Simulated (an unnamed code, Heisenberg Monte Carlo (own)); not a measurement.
# 1 ML Co on Nb(110), 3 substrate layers: the spin model worked by hand

Given the computed couplings of 1 ML Co on Nb(110), 3 substrate layers, work out by hand what they imply, and check the program's own numbers.

Calculated with the unnamed code; PBE; plane-wave spin-polarised DFT, collinear, PAW, exchange couplings from one run's states; PAW set soft_1.

In doubt: couplings from runs with rigid moments are approximate, which bears on exchange couplings and what follows from them.

### 1. Set-up

The cell holds 4 atoms: 3 Nb and 1 Co. Its edges and angles: a = 2.882 Å, b = 2.882 Å, c = 20.821 Å, α = 90.0°, β = 90.0°, γ = 109.5°. pseudomorphic film on a typed substrate lattice, hard-sphere layer spacings, unrelaxed, 14 A of vacuum. Vacuum lies along c.

### 2. Given

input.yaml

```yaml
crystal:
  lattice:
    - [1.66395, -2.353181, 0.0]
    - [1.66395, 2.353181, 0.0]
    - [0.0, 0.0, 20.821279]
  atoms:
    - { symbol: Nb, position: [0.0, 0.0, 0.336195] }
    - { symbol: Nb, position: [0.5, 0.5, 0.449213] }
    - { symbol: Nb, position: [0.0, 0.0, 0.562231] }
    - { symbol: Co, position: [0.5, 0.5, 0.663805], spin: 1.7 }
magnetization:
  spin_polarized: true
kpoints:
  mp_grid: { grid: [16, 16, 1] }
  band_path:
    path:
      - [0.0, 0.0, 0.0]
      - [0.5, -0.5, 0.0]
      - [0.6250000364, -0.3749999636, 0.0]
      - [0.3749999636, 0.3749999636, 0.0]
      - [0.0, 0.0, 0.0]
      - [0.5, 0.0, 0.0]
    npoints: 11
hamiltonian:
  xc: pbe
  pseudopotentials: { kind: paw, paw: { folder: soft_1 } }
scf:
  occupations: { method: fermi_dirac, width: 0.15 }
  lower_state_search: "off"
output:
  write_bands: true
  eigenstates:
    nscf_kmesh: { grid: [24, 24, 1] }
    top_band: c56
    exchange_couplings: { magnetic: [{ species: Co }], moments: constrained }
checkpoint:
  read: ground.run
```

The run is started by

```
> dft run input.yaml --threads 4 --pin off --max-ram 8192MiB --backend cpu --events-out ev --progress --plain --runs-dir out
```

Numbers of over 12 decimals in the logs are rounded to 6 here.

What it wrote:

```text
[...]
k-point 0 ↑: bands = [... 24 lower, 3.1866, 3.3090, 3.8763, 4.3830, 4.6633, 4.9625, 5.4102, 5.7095, ... 4 higher]
  k-point 1 ↑: bands = [... 24 lower, 3.1572, 3.3443, 3.9007, 4.3514, 4.6758, 4.9450, 5.2967, 5.7718, ... 4 higher]
  k-point 2 ↑: bands = [... 24 lower, 3.1390, 3.4201, 3.9623, 4.2318, 4.6007, 4.8704, 5.2564, 5.5559, ... 4 higher]
  k-point 72 ↓: bands = [... 24 lower, 4.2007, 5.0180, 5.3902, 5.4640, 5.8876, 6.5995, 7.1193, 7.1228, ... 4 higher]
[key lines of the parts left out:]
SCF converged after 3 iterations
Magnetization: 1.4870 μB (28.7435 up, 27.2565 down)
Free energy (F): -18780.836219 eV
Fermi energy:    4.787142 eV
```

It took 9.3 min on 4 threads of AMD EPYC 9R14 (Zen 4), shared host; peak memory 2.7 GiB; 37 min of CPU time.

This run about the ferromagnetic state, at constrained moments, gave the couplings below. The convention is E = −Σ J_ij e_i·e_j over ordered pairs of unit vectors, so every pair counts twice and J > 0 favours parallel moments. The Co atoms that carry the moments see the same couplings, so one of them stands for all; s is +1 for neighbours whose moment is parallel in this state and −1 for opposed ones.

```
distance (Å)  neighbours z   s  J (meV)
        2.88             4  +1     11.8
        3.33             2  +1    0.179
        4.71             2  +1     2.47
        5.52             4  +1    0.999
        5.76             4  +1    0.577
```

Shells beyond 5.76 Å are left out: from this cut on the running sum stays, over the next shells, within 2.5 % of the sum out to 9.4 Å, so closeness to the program's value is partly built in; the exercise shows the formula.

### 3. Mean-field temperature

Replace the neighbours of one spin by their thermal mean, ⟨e_j⟩ = s_j m ẑ. Since each pair enters the energy twice, the spin feels E = −h e_z with h = 2 J₀ m and J₀ = Σ z s J. A classical unit vector in this field has m = L(h/k_BT), and the Langevin function starts as L(x) ≈ x/3. A solution with m ≠ 0 first appears where 2 J₀/(3 k_BT) = 1.

| distance (Å) | z × s × J | term (meV) | running J₀ (meV) | 2 J₀/3k_B (K) |
| --- | --- | --- | --- | --- |
| 2.88 | 4 × (+1) × (11.8) | 47.2 | 47.2 | 365 |
| 3.33 | 2 × (+1) × (0.179) | 0.358 | 47.6 | 368 |
| 4.71 | 2 × (+1) × (2.47) | 4.94 | 52.5 | 406 |
| 5.52 | 4 × (+1) × (0.999) | 4.00 | 56.5 | 437 |
| 5.76 | 4 × (+1) × (0.577) | 2.31 | 58.8 | 455 |

With k_B = 0.08617 meV/K: T = 2 × 58.80 / (3 × 0.08617) = 455 K. The program, summing all shells, gives 458 K.

### 4. A magnon energy

A small precession e_i ∝ exp(iq·R_i) about the ferromagnet obeys ħω(q) = (2g/μ)[J(0) − J(q)], without damping, with g = 2, μ = 1.488 the moment in Bohr magnetons that a rotation carries, and J(q) = Σ J cos(q·R). At the point Y, q = (0.500, -0.500, 0.000) in fractions of the reciprocal vectors:

| distance (Å) | z | Σ cos(q·R) | (z − Σ cos) × J (meV) |
| --- | --- | --- | --- |
| 2.88 | 4 | -4.00 | 94.4 |
| 3.33 | 2 | 2.00 | 0 |
| 4.71 | 2 | 2.00 | 0 |
| 5.52 | 4 | -4.00 | 7.99 |
| 5.76 | 4 | 4.00 | 0 |

The sum is 102 meV, so ħω = 4 × 102.4 / 1.488 = 275 meV. The program's branch has 277 meV there.

### 5. A check against total energies

The energy of a collinear order is −Σ z s J a spin, with the signs s of that order. Summed by program over every pair out to 9.4 Å, against the free energies of self-consistent runs at a smearing of 0.15 eV (meV a magnetic atom, above «ferro +»; q in fractions of the reciprocal vectors of the smallest cell):

| typed order | from the couplings | self-consistent | largest moment (μB) |
| --- | --- | --- | --- |
| antiferro q=(0,1/2,0) +− | 63.6 | 64.8 | 1.63 |
| antiferro q=(1/2,1/2,0) +− | 104 | 91.3 | 1.56 |

### 6. Summary of results

| Quantity | Value |
| --- | --- |
| J₀ from the table | 58.8 meV |
| mean-field temperature by hand | 455 K |
| mean-field temperature of the program | 458 K |
| magnon at Y, by hand and by the program | 275 and 277 meV |

In words: The table gives J₀ = 58.8 meV and a mean-field temperature of 455 K, 0.73 % from the program's value. Summed by distance, the neighbours at 2.88 Å support the order most, with 47.2 meV. The couplings miss the energies of the other orders by up to 14 %; leaving out the last 1 Å of pairs moves the sums by up to 0.814 meV.

To bear in mind: Isotropic couplings in fewer than three dimensions give no order above 0 K, so the mean-field number is a scale of the couplings and no transition. Couplings at another state differ pair by pair by 18 % of their summed size (both at rigid moments); this tests the other formula, not the couplings tabled. In sibling runs with other settings (the kind of rotation and strain; 7 of 7 at rigid moments) the mean-field temperature, where this order stays the lowest by its couplings, runs from 399 to 578 K. This exercise is set only for crystals whose listed pairs give the program's mean-field value within 4 %, so that agreement is no test of the method. Temperatures are for classical spins of fixed length. The program's own search for lower states was off in the run that this rests on.

[Logs and program files are shortened in this print: banners, set-up blocks, solver, clock and traceback lines can be left out without a mark of their own.]

[Logs are printed without paths, hosts, clocks, repeated set-up lines and the standing remarks that a program may print on its own settings, such as how far it seeks lower states.]

[Hosts, paths, dates, database ids (printed as entryN), source tags and the programs' standing remarks are cut or masked in the printed files.]

[Where a cell is said to come from a database of computed structures, the database is the Materials Project.]
